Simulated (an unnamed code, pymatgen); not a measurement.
## Simulating diffraction from Ca2MgSn2

Wanted: positions, intensities and indices of the lines of Ca2MgSn2. The structure is made up (other elements in a known structure type) and was relaxed with DFT (PBEsol) in that symmetry; it need not be stable.

Library: pymatgen 2026.9.24; kinematic powder X-ray diffraction, neutral independent atoms without anomalous dispersion, Lorentz-polarisation factor of an unpolarised beam without monochromator. For the neutron runs: kinematic powder neutron diffraction, constant wavelength, bound coherent scattering lengths of natural elements, Lorentz factor 1/(sin² θ cos θ), nuclear scattering alone.

## Run 1: Co Kα (mean) X-rays, λ = 1.79026 Å

sample.cif:

```cif
data_sample
_cell_length_a 4.62682
_cell_length_b 6.50519
_cell_length_c 9.31071
_cell_angle_alpha 90.0000
_cell_angle_beta 90.0000
_cell_angle_gamma 90.0000
_space_group_name_H-M_alt 'Immm'
_space_group_IT_number 71
loop_
_space_group_symop_operation_xyz
  'x,y,z'
  '-x,-y,-z'
  '-x,-y,z'
  'x,y,-z'
  'x,-y,-z'
  '-x,y,z'
  '-x,y,-z'
  'x,-y,z'
  'x+1/2,y+1/2,z+1/2'
  '-x+1/2,-y+1/2,-z+1/2'
  '-x+1/2,-y+1/2,z+1/2'
  'x+1/2,y+1/2,-z+1/2'
  'x+1/2,-y+1/2,-z+1/2'
  '-x+1/2,y+1/2,z+1/2'
  '-x+1/2,y+1/2,-z+1/2'
  'x+1/2,-y+1/2,z+1/2'
loop_
_atom_site_label
_atom_site_type_symbol
_atom_site_fract_x
_atom_site_fract_y
_atom_site_fract_z
_atom_site_occupancy
  Sn1 Sn 0.500000 0.27216 0.000000 1
  Ca1 Ca 0.000000 0.500000 0.79999 1
  Mg1 Mg 0.000000 0.000000 0.000000 1
```

run.py:

```python
from pymatgen.analysis.diffraction.xrd import ATOMIC_SCATTERING_PARAMS, XRDCalculator
from pymatgen.core import Structure

# the library's third Sn coefficient (2.118) makes f(Sn) 14 % too large; refitted to Waasmaier-Kirfel values
ATOMIC_SCATTERING_PARAMS["Sn"][2][0] = 2.78
s = Structure.from_file("sample.cif")
print(s.composition.formula, "|", len(s), "sites | density %.3f g/cm^3" % s.density)
calc = XRDCalculator(wavelength="CoKa")
pat = calc.get_pattern(s, two_theta_range=(10, 70))
print("two_theta,d_spacing,intensity,reflections")
for tt, d, i, hkls in zip(pat.x, pat.d_hkls, pat.y, pat.hkls):
    if i < 1:
        continue
    print(f"{tt:.3f},{d:.4f},{i:.2f}," + " ".join("(" + " ".join(map(str, h["hkl"])) + ")x%d" % h["multiplicity"] for h in hkls))
```

```console
$ python run.py
```

```text
Ca4 Mg2 Sn4 | 10 sites | density 4.052 g/cm^3
two_theta,d_spacing,intensity,reflections
19.327,5.3326,4.73,(0 1 1)x4
22.172,4.6554,56.57,(0 0 2)x2
24.953,4.1434,77.74,(1 0 1)x4
27.467,3.7704,1.41,(1 1 0)x4
31.948,3.2526,8.36,(0 2 0)x2
35.577,2.9300,30.60,(1 1 2)x8
37.273,2.8011,3.14,(0 1 3)x4
39.233,2.6663,52.71,(0 2 2)x4
40.644,2.5774,51.02,(1 0 3)x4
40.959,2.5585,100.00,(1 2 1)x8
45.233,2.3277,20.11,(0 0 4)x2
45.527,2.3134,28.39,(2 0 0)x2
50.156,2.1119,3.32,(0 3 1)x4
51.198,2.0717,12.97,(2 0 2)x4
52.606,2.0201,21.81,(1 2 3)x8
54.245,1.9635,6.58,(1 3 0)x4
56.444,1.8929,7.93,(0 2 4)x4
56.695,1.8852,3.66,(2 2 0)x4
60.001,1.7902,1.63,(0 1 5)x4
60.243,1.7837,1.38,(2 1 3)x8
60.475,1.7775,7.16,(0 3 3)x4
61.631,1.7474,27.75,(2 2 2)x8
62.419,1.7275,3.21,(1 0 5)x4
66.122,1.6408,12.96,(2 0 4)x4
66.790,1.6263,7.17,(0 4 0)x2
```

Time and hardware: 1.4 s on 4 threads of AMD EPYC 7B13 (Zen 3), on a shared host, peak memory 0.16 GiB.

25 lines are printed; the strongest is 121 at 40.96° (d = 2.558 Å).

## Run 2: neutrons of λ = 2.52 Å

run.py:

```python
from pymatgen.analysis.diffraction.neutron import NDCalculator
from pymatgen.core import Structure

s = Structure.from_file("sample.cif")
print(s.composition.formula, "|", len(s), "sites | density %.3f g/cm^3" % s.density)
calc = NDCalculator(wavelength=2.52, debye_waller_factors={"Sn": 0.97, "Ca": 1.01, "Mg": 1.6})
pat = calc.get_pattern(s, two_theta_range=(10, 90))
print("two_theta,d_spacing,intensity,reflections")
for tt, d, i, hkls in zip(pat.x, pat.d_hkls, pat.y, pat.hkls):
    if i < 1:
        continue
    print(f"{tt:.3f},{d:.4f},{i:.2f}," + " ".join("(" + " ".join(map(str, h["hkl"])) + ")x%d" % h["multiplicity"] for h in hkls))
```

```console
$ python run.py
```

```text
Ca4 Mg2 Sn4 | 10 sites | density 4.052 g/cm^3
two_theta,d_spacing,intensity,reflections
31.407,4.6554,20.20,(0 0 2)x2
35.408,4.1434,5.52,(1 0 1)x4
39.046,3.7704,1.42,(1 1 0)x4
50.940,2.9300,67.79,(1 1 2)x8
53.464,2.8011,18.11,(0 1 3)x4
56.402,2.6663,27.29,(0 2 2)x4
58.531,2.5774,27.40,(1 0 3)x4
59.008,2.5585,100.00,(1 2 1)x8
65.546,2.3277,22.06,(0 0 4)x2
66.002,2.3134,37.73,(2 0 0)x2
73.257,2.1119,4.75,(0 3 1)x4
74.918,2.0717,8.62,(2 0 2)x4
77.179,2.0201,14.98,(1 2 3)x8
79.012,1.9806,2.53,(1 1 4)x8
79.841,1.9635,6.73,(1 3 0)x4
83.464,1.8929,1.14,(0 2 4)x4
88.288,1.8091,8.15,(1 3 2)x8
89.468,1.7902,2.45,(0 1 5)x4
89.884,1.7837,16.42,(2 1 3)x8
```

Run time: 1.3 s on 4 threads of AMD EPYC 7B13 (Zen 3) (shared host), peak memory 0.16 GiB.

19 lines are printed; the strongest is 121 at 59.01° (d = 2.558 Å).

**Reading.** The cell of run 1 is orthorhombic, Immm. All indices obey h+k+l=2n, so the lattice is body-centred (I). The space group sets no further condition on zones or rows. Absences alone leave I222, I2_12_12_1, I2mm, Im2m, Imm2 and Immm; intensities must choose among them.

[Logs are printed without paths, hosts, clocks, repeated set-up lines and the standing remarks that a program may print on its own settings, such as how far it seeks lower states.]

[A formula made up here can match a known compound.]
